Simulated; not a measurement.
# Changing one interface of Au/MgO/Ag, part 5 of 6

Aim: how does a layer inserted at one face change the conductance of Au/MgO/Ag? The lower electrode is Au fcc(111), the upper one Ag fcc(111); the barrier is MgO rock salt(111) (O and Mg faces). In the first transport cell, after relaxation, the nearest pair of electrode and barrier is Au–O at 2.10 Å, along the normal, at the lower face and Ag–Mg at 2.68 Å, along the normal, at the upper one. Added layers are forced onto the same net, whatever their own spacing. All share a net of side 3.005 Å, which strains the lower electrode by +2.2 %, the upper one by +2.4 % and the barrier by +0.0 %, against typed lattice constants near PBE's. The first steps treat the bulk electrodes alone.

PBE DFT, plane waves, PAW files (the session's first sound run).

So far, transmission at the Fermi level (a spin, zone mean): step 5 (the open system: T(E), inserted clean, atomic planes in the barrier 6) 0.00171; step 6 (conductance on a fine mesh, inserted clean, atomic planes in the barrier 6) 0.00174. Also channels of the lower lead: step 5 0.824; step 6 0.854.

## (8) The open system: T(E), inserted 2 monolayer of Li at the left face, gap between the electrodes 15.18 Å

This step: PBE DFT, plane waves, PAW files; ballistic transmission by layer matching between semi-infinite leads.

System of this step: Au/2 monolayer of Li/MgO/Ag. The cell holds 24 atoms: 8 Au, 2 Li, 3 O, 3 Mg and 8 Ag. Its edges and angles: a = 3.005 Å, b = 3.005 Å, c = 61.992 Å, α = 90.0°, β = 90.0°, γ = 120.0°. Regions: left electrode, 8 atoms (8 Au); barrier, 8 atoms (2 Li, 3 O and 3 Mg); right electrode, 8 atoms (8 Ag). Vacuum lies along c.

A wide window again for the changed junction, to set beside the clean one.

input.yaml

```yaml
crystal:
  lattice:
    - [3.005, 0.0, 0.0]
    - [-1.5025, 2.6024063384, 0.0]
    - [0.0, 0.0, 61.9924402498]
  atoms:
    - { symbol: Au, position: [0.66666667, 0.33333333, 0.1129169939] }
    - { symbol: Au, position: [0.0, 0.0, 0.1504793874] }
    - { symbol: Au, position: [0.33333333, 0.66666667, 0.1880417809] }
    - { symbol: Au, position: [0.66666667, 0.33333333, 0.2256041744] }
    - { symbol: Au, position: [0.0, 0.0, 0.2631665679] }
    - { symbol: Au, position: [0.33333333, 0.66666667, 0.3007289614] }
    - { symbol: Au, position: [0.66666667, 0.33333333, 0.3382913549] }
    - { symbol: Au, position: [0.0, 0.0, 0.3769914998] }
    - { symbol: Li, position: [0.33333333, 0.66666667, 0.4097925638] }
    - { symbol: Li, position: [0.66666667, 0.33333333, 0.4554348724] }
    - { symbol: O, position: [0.66666667, 0.33333333, 0.4825938233] }
    - { symbol: Mg, position: [0.0, 0.0, 0.4969608475] }
    - { symbol: O, position: [0.33333333, 0.66666667, 0.5223334407] }
    - { symbol: Mg, position: [0.66666667, 0.33333333, 0.5375212433] }
    - { symbol: O, position: [0.0, 0.0, 0.5628171963] }
    - { symbol: Mg, position: [0.33333333, 0.66666667, 0.5783097791] }
    - { symbol: Ag, position: [0.33333333, 0.66666667, 0.6219063469] }
    - { symbol: Ag, position: [0.66666667, 0.33333333, 0.6601530412] }
    - { symbol: Ag, position: [0.0, 0.0, 0.697974702] }
    - { symbol: Ag, position: [0.33333333, 0.66666667, 0.7357963628] }
    - { symbol: Ag, position: [0.66666667, 0.33333333, 0.7736180236] }
    - { symbol: Ag, position: [0.0, 0.0, 0.8114396844] }
    - { symbol: Ag, position: [0.33333333, 0.66666667, 0.8492613452] }
    - { symbol: Ag, position: [0.66666667, 0.33333333, 0.8870830061] }
kpoints:
  mp_grid: { grid: [12, 12, 1] }
scf:
  occupations: { method: fermi_dirac, width: 0.1 }
  max_iter: 150
hamiltonian:
  xc: pbe
output:
  transmission:
    kmesh: [18, 18]
    e_range: [-3, 3]
    de: 0.1
    leads: [[3, 4], [20, 21]]
  dos: { projected: true, e_range: [-6, 5], de: 0.05 }
  write_potential: true
  write_density: true
  volumetric_format: npy
  elf: true
```

Run with:

```
$ dft run input.yaml --threads 4 --pin off --max-ram 12288MiB --backend cpu --events-out ev --progress --plain --runs-dir out
```

Numbers of over 12 decimals in the logs are rounded to 6 here.

The log of the run:

```text
[...]
Crystal: 24 atoms, lattice volume = 484.795 Å³
Basis set: ecut = 420 eV, 9147 PW (Γ)
Bands: 215, of which v1, the nominal top of the filled ones, is band 179 counted from 1 (178 counted from 0)
Symmetry: 6 space group operations
[...]
k-points: 19 of 144 (time reversal used)
[...]
SCF iter   1: F=—  HF=-173809.997657 eV  |F-HF|=—  |Δ(HF+E_count)|=         —  Δρ=1.13e-2  dr2=2.75e2  ethr=1.77e-3  ⟨swp⟩=5.8  Hψ=15132  notcnv=0  defer=273
[...]
SCF iter  13: F=-173808.788566 eV  HF=-173808.788566 eV  |F-HF|=3.09e-9  |Δ(HF+E_count)|=   3.20e-8  Δρ=1.91e-6  dr2=2.00e-8  ethr=2.79e-11  ⟨swp⟩=12.4  Hψ=19311  notcnv=0
SCF 1 converged in 13 iterations: F = -173808.788566 eV  dr2 = 2.00e-8
[...]
transmission: 220 of 2183 steps passed
transmission: 440 of 2183 steps passed
[...]
transmission: 2183 of 2183 steps passed
[...]
SCF converged after 13 iterations
Free energy (F): -173808.788566 eV
[...]
Internal energy: -173808.610712 eV  (E = F + TS)
E sigma→0 (E₀):  -173808.699639 eV
Entropy (-TS):   -0.177854 eV (-7.411 meV/atom)
Fermi energy:    10.673689 eV
[...]
--- Band table (eV; the first three rows and the last of 19) ---
  k-point 0: bands = [... 175 lower, 8.6339, 8.6339, 8.8333, 8.8333, 8.8678, 9.0870, 9.0870, 9.1453, ... 32 higher]
  k-point 1: bands = [... 175 lower, 8.6467, 8.6979, 8.8456, 8.8473, 9.0436, 9.0731, 9.2701, 9.5293, ... 32 higher]
  k-point 2: bands = [... 175 lower, 8.7634, 8.8835, 8.9283, 8.9571, 9.1232, 9.5067, 9.7695, 9.9865, ... 32 higher]
  k-point 18: bands = [... 175 lower, 13.2506, 13.2568, 13.3023, 13.3695, 13.4662, 13.4819, 13.5087, 13.5630, ... 32 higher]
--- Transmission ---
  basis      : 61 plane waves across, 59 finite elements along
  points     : 37, standing for a mesh of 18 x 18
[...]
channels       : 8.240741e-1 a spin
[...]
slowest decay  : 0.0754 /Å at (0.0000, 0.0000)
[...]
channels       : 8.271605e-1 a spin
[...]
slowest decay  : 0.2477 /Å at (0.4444, 0.1111)
  junction   : crystal 0 to crystal 1, 14.45 to 46.09 Å
    transmission   : 1.129061e-4 a spin
[...]
```

Elapsed: 2.9 min, on 4 threads of Arm Neoverse V2, shared host; peak memory 3.6 GiB.

Numbers from this step:

| Quantity | Value |
| --- | --- |
| free energy | -173808.7886 eV |
| Fermi energy | 10.67 eV |
| transmission at the Fermi level (a spin, zone mean) | 1.13e-4 |
| channels of the lower lead | 0.8241 |
| channels of the upper lead | 0.8272 |
| potential step in the lower lead | 45.5 meV |
| potential step in the upper lead | 23.6 meV |

One spin. Transmission, zone mean against energy, zero at the Fermi level:

| energy (eV) | transmission, zone mean |
| --- | --- |
| -3.00 | 0.00125 |
| -2.70 | 0.00313 |
| -2.40 | 0.0217 |
| -2.10 | 0.0394 |
| -2.00 | 0.0455 |
| -1.90 | 0.0347 |
| -1.80 | 0.0427 |
| -1.60 | 0.0416 |
| -1.30 | 0.0255 |
| -1.20 | 0.0487 |
| -1.00 | 0.0228 |
| -0.70 | 0.00600 |
| -0.40 | 0.00111 |
| -0.10 | 1.1e-4 |
| 0.00 | 1.1e-4 |
| 0.10 | 1.1e-4 |
| 0.40 | 6.1e-5 |
| 0.70 | 4.7e-5 |
| 1.00 | 4.2e-5 |
| 1.30 | 4.5e-5 |
| 1.60 | 5.7e-5 |
| 1.90 | 6.4e-5 |
| 2.10 | 1.0e-4 |
| 2.40 | 3.3e-4 |
| 2.70 | 2.8e-4 |
| 3.00 | 1.4e-4 |

One spin. Open channels, zone mean against energy, zero at the Fermi level:

| energy (eV) | lower lead | upper lead |
| --- | --- | --- |
| -3.00 | 1.97 | 2.09 |
| -2.80 | 1.80 | 1.11 |
| -2.70 | 1.81 | 0.457 |
| -2.50 | 1.78 | 0.392 |
| -2.40 | 1.74 | 0.429 |
| -2.20 | 2.07 | 0.503 |
| -2.00 | 2.15 | 0.522 |
| -1.90 | 1.89 | 0.522 |
| -1.70 | 1.06 | 0.522 |
| -1.50 | 0.577 | 0.614 |
| -1.40 | 0.614 | 0.651 |
| -1.20 | 0.670 | 0.651 |
| -1.10 | 0.670 | 0.651 |
| -0.90 | 0.670 | 0.670 |
| -0.70 | 0.679 | 0.707 |
| -0.60 | 0.753 | 0.744 |
| -0.40 | 0.827 | 0.781 |
| -0.20 | 0.824 | 0.827 |
| -0.10 | 0.824 | 0.827 |
| 0.00 | 0.824 | 0.827 |
| 0.10 | 0.824 | 0.827 |
| 0.20 | 0.824 | 0.824 |
| 0.40 | 0.917 | 0.880 |
| 0.60 | 0.917 | 0.917 |
| 0.70 | 0.917 | 0.917 |
| 0.90 | 0.898 | 0.898 |
| 1.10 | 0.917 | 0.880 |
| 1.20 | 0.917 | 0.880 |
| 1.40 | 0.944 | 0.880 |
| 1.50 | 0.944 | 0.880 |
| 1.70 | 0.907 | 0.898 |
| 1.90 | 0.870 | 0.870 |
| 2.00 | 0.852 | 0.870 |
| 2.20 | 0.870 | 0.815 |
| 2.40 | 0.907 | 0.759 |
| 2.50 | 0.870 | 0.759 |
| 2.70 | 1.01 | 0.741 |
| 2.80 | 0.972 | 0.741 |
| 3.00 | 1.01 | 0.667 |

Transmission over k1 and k2. At 0.0000 eV from the Fermi level; zeros and values more than six decades under the largest are shown at that floor.

log10 of the mean of each cell; the least values stand at a floor. Values, 12 rows by 16 columns:
```
-4.8 -5.0 -5.0 -4.6 -4.6 -4.6 -4.5 -4.7 -4.9 -5.0 -5.4 -8.7 -8.7 -8.7 -8.7 -8.7
-4.8 -5.0 -3.8 -3.4 -3.6 -4.0 -3.9 -3.5 -3.5 -4.5 -5.1 -5.2 -8.7 -8.7 -8.7 -8.7
-4.9 -4.7 -3.7 -3.5 -3.7 -4.1 -4.5 -4.0 -3.6 -3.5 -4.0 -4.8 -5.1 -5.8 -8.7 -8.7
-4.8 -4.8 -4.1 -4.0 -4.1 -4.2 -4.4 -4.3 -4.1 -4.1 -4.0 -4.2 -4.6 -5.0 -5.6 -8.7
-4.8 -4.7 -3.8 -3.7 -4.3 -4.4 -3.6 -3.1 -3.2 -3.9 -4.6 -4.0 -3.7 -4.1 -4.8 -5.3
-5.1 -4.9 -3.7 -3.4 -3.8 -4.2 -3.6 -2.8 -3.2 -3.0 -3.9 -4.1 -3.6 -3.4 -4.1 -4.9
-4.9 -5.1 -4.7 -3.7 -3.6 -4.1 -4.5 -3.6 -2.9 -3.0 -3.6 -4.4 -4.1 -3.5 -3.9 -5.0
-4.8 -5.8 -5.1 -4.7 -4.1 -4.1 -4.4 -4.4 -3.9 -3.8 -4.0 -4.4 -4.4 -4.0 -4.1 -5.0
-4.9 -8.7 -8.7 -5.4 -5.1 -4.5 -3.9 -3.6 -3.7 -4.2 -4.6 -4.1 -3.7 -3.6 -3.9 -5.0
-4.8 -8.7 -8.7 -8.7 -5.6 -5.0 -4.6 -3.7 -3.3 -3.5 -3.9 -3.9 -3.5 -3.3 -3.8 -5.1
-4.8 -8.7 -8.7 -8.7 -8.7 -8.7 -5.0 -5.1 -4.9 -4.4 -4.3 -4.4 -4.3 -4.4 -4.9 -5.1
-5.1 -5.0 -4.9 -5.0 -5.0 -5.0 -4.9 -4.9 -5.1 -5.0 -4.9 -5.0 -5.0 -5.0 -4.9 -4.9
```
Columns: k1 (b1) from -0.5 to 0.444; rows upwards: k2 (b2) from -0.5 to 0.444.

Open channels of the lower lead over k1 and k2. At 0.0000 eV from the Fermi level.

Values, 12 rows by 16 columns, each cell a mean:
```
1.00 1.00 1.00 1.00 1.00 1.00 1.00 1.00 1.00 0.85 0.22 0.00 0.00 0.00 0.00 0.00
1.00 1.00 1.00 1.00 1.00 1.00 1.00 1.00 1.00 1.00 0.89 0.37 0.00 0.00 0.00 0.00
1.00 1.00 1.00 1.00 1.00 1.00 1.00 1.00 1.00 1.00 1.00 1.00 0.63 0.11 0.00 0.00
1.00 1.00 1.00 1.00 1.00 1.00 1.00 1.00 1.00 1.00 1.00 1.00 1.00 0.78 0.15 0.00
1.00 1.00 1.00 1.00 1.00 1.00 1.00 1.00 1.00 1.00 1.00 1.00 1.00 1.00 1.00 0.41
1.00 1.00 1.00 1.00 1.00 1.00 1.00 1.00 0.41 1.00 1.00 1.00 1.00 1.00 1.00 1.00
0.96 0.74 1.00 1.00 1.00 1.00 1.00 1.00 1.00 1.00 1.00 1.00 1.00 1.00 1.00 1.00
0.89 0.07 0.56 1.00 1.00 1.00 1.00 1.00 1.00 1.00 1.00 1.00 1.00 1.00 1.00 1.00
0.89 0.00 0.00 0.30 0.85 1.00 1.00 1.00 1.00 1.00 1.00 1.00 1.00 1.00 1.00 1.00
0.89 0.00 0.00 0.00 0.19 0.78 1.00 1.00 1.00 1.00 1.00 1.00 1.00 1.00 1.00 1.00
0.89 0.00 0.00 0.00 0.00 0.00 0.52 0.96 1.00 1.00 1.00 1.00 1.00 1.00 1.00 1.00
0.96 0.67 0.67 0.67 0.67 0.67 0.67 0.96 1.00 1.00 1.00 1.00 1.00 1.00 1.00 1.00
```
Columns: k1 (b1) from -0.5 to 0.444; rows upwards: k2 (b2) from -0.5 to 0.444.

Open channels of the upper lead over k1 and k2. At 0.0000 eV from the Fermi level.

Values, 12 rows by 16 columns, each cell a mean:
```
1.00 1.00 1.00 1.00 1.00 1.00 1.00 1.00 1.00 0.85 0.22 0.00 0.00 0.00 0.00 0.00
1.00 1.00 1.00 1.00 1.00 1.00 1.00 1.00 1.00 1.00 0.89 0.37 0.00 0.00 0.00 0.00
1.00 1.00 1.00 1.00 1.00 1.00 1.00 1.00 1.00 1.00 1.00 1.00 0.63 0.11 0.00 0.00
1.00 1.00 1.00 1.00 1.00 1.00 1.00 1.00 1.00 1.00 1.00 1.00 1.00 0.78 0.15 0.00
1.00 1.00 1.00 1.00 1.00 1.00 1.00 1.00 1.00 1.00 1.00 1.00 1.00 1.00 1.00 0.41
1.00 1.00 1.00 1.00 1.00 1.00 1.00 1.00 1.00 1.00 1.00 1.00 1.00 1.00 1.00 1.00
0.96 0.74 1.00 1.00 1.00 1.00 1.00 1.00 1.00 1.00 1.00 1.00 1.00 1.00 1.00 1.00
0.89 0.07 0.56 1.00 1.00 1.00 1.00 1.00 1.00 1.00 1.00 1.00 1.00 1.00 1.00 1.00
0.89 0.00 0.00 0.30 0.85 1.00 1.00 1.00 1.00 1.00 1.00 1.00 1.00 1.00 1.00 1.00
0.89 0.00 0.00 0.00 0.19 0.78 1.00 1.00 1.00 1.00 1.00 1.00 1.00 1.00 1.00 1.00
0.89 0.00 0.00 0.00 0.00 0.00 0.52 0.96 1.00 1.00 1.00 1.00 1.00 1.00 1.00 1.00
0.96 0.67 0.67 0.67 0.67 0.67 0.67 0.96 1.00 1.00 1.00 1.00 1.00 1.00 1.00 1.00
```
Columns: k1 (b1) from -0.5 to 0.444; rows upwards: k2 (b2) from -0.5 to 0.444.

Projected DOS an atom over height of the atomic layer and energy from the Fermi level. Layers: Au Au Au Au Au Au Au Au Li Li O Mg O Mg O Mg Ag Ag Ag Ag Ag Ag Ag Ag; projections on atoms miss part of the total, and the computed bands can run out at the top of the range; a column is the mean of 2 neighbouring layers, the last of those left over.

Ten even steps from '0' (0.00 states/eV) to '9' (4.30 states/eV), each cell a mean:
```
000000000000
000000000000
000000000000
000000000000
000000000000
000000000000
000000000000
000000000000
000000000000
000000000000
000001000000
000002000000
000003000000
443201100000
645401200000
544500102555
545501117779
655500128778
555700119889
455400016666
433400028777
344400012441
```
Columns: height of the atomic layer (Å) from 8.16 to 53.8 (not evenly spaced); rows upwards: energy from the Fermi level (eV) from -6 to 5.

ELF in the ca plane at fractional y = 0.333, with atoms of Au and Li and O and Mg and Ag within 0.2 Å of it. It is the smooth field of the valence electrons, not physical close to the nuclei.

Ten even steps from '0' (0.22 × 1e-1) to '9' (9.75 × 1e-1), each cell a mean:
```
22111222212345431122222221146640000478863002
11111111112466542111122222356620681487786200
11100111112567642111112222356611993485486200
11111111112456542111122222346620571487786200
22111222212344421122222211136640000467752012
33212233221122211223333210025763000123200015
43222344321111111234433210015765100000000026
33212233211222221123333210025763000234310015
```
Columns run along c (16.0 Å, from fractional 0.26 to 0.52 of the cell), rows up along a (3.0 Å). Atoms in or near the plane, at fractional coordinates: Au at (0.34, 0.67), Li at (0.46, 0.67), O at (0.48, 0.67).

Electrostatic potential energy in the ca plane at fractional y = 0.333, with atoms of Au and Li and O and Mg and Ag within 0.2 Å of it. With pseudopotentials it is smooth inside the atoms' cores, unlike the true potential.

Values in eV, 5 rows by 16 columns, each cell a mean:
```
-19  11   9  13  12  13   9   1   5   3  13   8 -14   8  10  10
-32  10  13  14  13  13   4 -17 -12 -13  14   0 -37   4  11  11
-19  11  10  13  12  13   8   0   5   3  13   7 -15   8  10  10
  8  10  -3  10   9  12  12  12  14   9   9  12   9  11   6   6
  9  10  -5   9   9  12  12  12  14   9   9  12  10  11   6   6
```
Columns run along c (16.0 Å, from fractional 0.34 to 0.60 of the cell; values clipped at the 3rd and 97th percentile), rows up along a (3.0 Å). Atoms in or near the plane, at fractional coordinates: Li at (0.46, 0.67), O at (0.48, 0.67), Mg at (0.54, 0.67).

Valence density in the ca plane at fractional y = 0.333, with atoms of Au and Li and O and Mg and Ag within 0.2 Å of it. It is the smooth field of the valence electrons, not physical close to the nuclei.

Ten steps, logarithmic in the rise over the least value, from '0' (0 e/Å³) to '9' (26 e/Å³), each cell a mean:
```
13321000011210000000000001110124542101111000
35652000015862000000000000000147874100000000
46753000027983000000000000000258985200000000
35642000015762000000000000000147874100000000
12321000111110011000000011110124542101111000
00100001121000111110000123321001110011321101
00000001221000122110000123321000000012332111
01110001111000111100000012210001211011221101
```
Columns run along c (16.0 Å, from fractional 0.47 to 0.73 of the cell), rows up along a (3.0 Å). Atoms in or near the plane, at fractional coordinates: O at (0.48, 0.67), Mg at (0.54, 0.67), Ag at (0.66, 0.67).

At the Fermi level the transmission is 1.1e-4, as a zone mean for one spin on this coarse mesh. In the worse lead the potential repeats within 46 meV, which the program flags as too much for a lead, so G carries that doubt.

## (9) Conductance on a fine mesh, inserted 2 monolayer of Li at the left face, gap between the electrodes 15.18 Å

The conductance of the changed junction, on the mesh and energies of the first conductance run.

input.yaml, as its differences from that of step 8:

```diff
@@ -39,10 +39,5 @@
   transmission:
-    kmesh: [18, 18]
-    e_range: [-3, 3]
-    de: 0.1
+    kmesh: [36, 36]
+    e_range: [-0.26, 0.27]
+    de: 0.0375
     leads: [[3, 4], [20, 21]]
-  dos: { projected: true, e_range: [-6, 5], de: 0.05 }
-  write_potential: true
-  write_density: true
-  volumetric_format: npy
-  elf: true
```

The log of the run:

```text
[...]
Crystal: 24 atoms, lattice volume = 484.795 Å³
Basis set: ecut = 420 eV, 9147 PW (Γ)
Bands: 215, of which v1, the nominal top of the filled ones, is band 179 counted from 1 (178 counted from 0)
Symmetry: 6 space group operations
[...]
k-points: 19 of 144 (time reversal used)
[...]
SCF iter   1: F=—  HF=-173809.997657 eV  |F-HF|=—  |Δ(HF+E_count)|=         —  Δρ=1.13e-2  dr2=2.75e2  ethr=1.77e-3  ⟨swp⟩=5.8  Hψ=15132  notcnv=0  defer=273
[...]
SCF iter  13: F=-173808.788566 eV  HF=-173808.788566 eV  |F-HF|=3.09e-9  |Δ(HF+E_count)|=   3.20e-8  Δρ=1.91e-6  dr2=2.00e-8  ethr=2.79e-11  ⟨swp⟩=12.4  Hψ=19311  notcnv=0
SCF 1 converged in 13 iterations: F = -173808.788566 eV  dr2 = 2.00e-8
[...]
transmission: 610 of 6096 steps passed
transmission: 1222 of 6096 steps passed
[...]
transmission: 6096 of 6096 steps passed
SCF converged after 13 iterations
Free energy (F): -173808.788566 eV
[...]
Internal energy: -173808.610712 eV  (E = F + TS)
E sigma→0 (E₀):  -173808.699639 eV
Entropy (-TS):   -0.177854 eV (-7.411 meV/atom)
Fermi energy:    10.673689 eV
[...]
--- Band table (eV; the first three rows and the last of 19) ---
  k-point 0: bands = [... 175 lower, 8.6339, 8.6339, 8.8333, 8.8333, 8.8678, 9.0870, 9.0870, 9.1453, ... 32 higher]
  k-point 1: bands = [... 175 lower, 8.6467, 8.6979, 8.8456, 8.8473, 9.0436, 9.0731, 9.2701, 9.5293, ... 32 higher]
  k-point 2: bands = [... 175 lower, 8.7634, 8.8835, 8.9283, 8.9571, 9.1232, 9.5067, 9.7695, 9.9865, ... 32 higher]
  k-point 18: bands = [... 175 lower, 13.2506, 13.2568, 13.3023, 13.3695, 13.4662, 13.4819, 13.5087, 13.5630, ... 32 higher]
--- Transmission ---
  basis      : 61 plane waves across, 48 finite elements along
  points     : 127, standing for a mesh of 36 x 36
[...]
filled         : 23.0 meV under the level at which it is neutral
    channels       : 8.541667e-1 a spin
[...]
slowest decay  : 0.0579 /Å at (0.0278, 0.0000)
[...]
filled         : 64.9 meV under the level at which it is neutral
    channels       : 8.595679e-1 a spin
[...]
slowest decay  : 0.2470 /Å at (0.4444, 0.1111)
  junction   : crystal 0 to crystal 1, 14.45 to 46.09 Å
    transmission   : 1.081564e-4 a spin
[...]
```

Wall time 2.7 min (4 threads); peak memory 3.1 GiB.

Numbers from this step:

```
transmission at the Fermi level (a spin, zone mean) : 1.08e-4
channels of the lower lead                          : 0.8542
channels of the upper lead                          : 0.8596
ballistic conductance of the upper lead             : 8.43e14 S/m²
```

One spin. Transmission, zone mean against energy, zero at the Fermi level:

| energy (eV) | transmission, zone mean |
| --- | --- |
| -0.260 | 0.00186 |
| -0.223 | 3.7e-4 |
| -0.185 | 0.00148 |
| -0.147 | 9.6e-5 |
| -0.110 | 1.0e-4 |
| -0.072 | 1.1e-4 |
| -0.035 | 1.1e-4 |
| 0.003 | 1.1e-4 |
| 0.040 | 1.0e-4 |
| 0.077 | 9.4e-5 |
| 0.115 | 9.1e-5 |
| 0.152 | 8.2e-5 |
| 0.190 | 8.0e-5 |
| 0.228 | 7.7e-5 |
| 0.265 | 7.4e-5 |

One spin. The open channels, zone mean by energy, zero at the Fermi level:

| energy (eV) | lower lead | upper lead |
| --- | --- | --- |
| -0.260 | 0.794 | 0.790 |
| -0.223 | 0.794 | 0.799 |
| -0.185 | 0.822 | 0.809 |
| -0.147 | 0.840 | 0.818 |
| -0.110 | 0.845 | 0.832 |
| -0.072 | 0.854 | 0.832 |
| -0.035 | 0.854 | 0.841 |
| 0.003 | 0.854 | 0.860 |
| 0.040 | 0.854 | 0.860 |
| 0.077 | 0.850 | 0.860 |
| 0.115 | 0.850 | 0.860 |
| 0.152 | 0.845 | 0.860 |
| 0.190 | 0.859 | 0.859 |
| 0.228 | 0.868 | 0.854 |
| 0.265 | 0.873 | 0.854 |

Transmission over k1 and k2. At 0.0025 eV from the Fermi level.

Ten even steps from '0' (0.00 × 1e-3) to '9' (2.11 × 1e-3), each cell a mean:
```
000000000000000000000000000000000000
000000000000000000000000000000000000
000000011000000110000000000000000000
000001222100000112210000000000000000
000001221100000001122100000000000000
000001110000000000001110000000000000
000000000000000000000000000000000000
000000000000000000000000000000000000
000001100000001222110000000110000000
000001210000001387552000000121000000
000000221000001390046200000112100000
000000022100000138349410000001210000
000000001100000001354210000000110000
000000000000000000011100000000010000
000000000000000000000000000000000000
000000000000000000000000000000000000
000000000000000111100000000111110000
000000000000000012221000000122210000
000000000000000000111110000112100000
000000000000000000000000000000000000
000000000000000000000000000000000000
000000000000000000000000000000000000
```
Columns: k1 (b1) from -0.5 to 0.472; rows upwards: k2 (b2) from -0.5 to 0.472.

The program gives no conductance here: it finds the energies too few or too far apart for a thermal average of this T(E). In the worse lead the potential repeats within 46 meV, which the program flags as too much for a lead, so G carries that doubt.

(Continued in part 6 of 6.)

[Logs are printed without paths, hosts, clocks, repeated set-up lines and the standing remarks that a program may print on its own settings, such as how far it seeks lower states.]

[Hosts, paths, dates, database ids (printed as entryN), source tags and the programs' standing remarks are cut or masked in the printed files.]
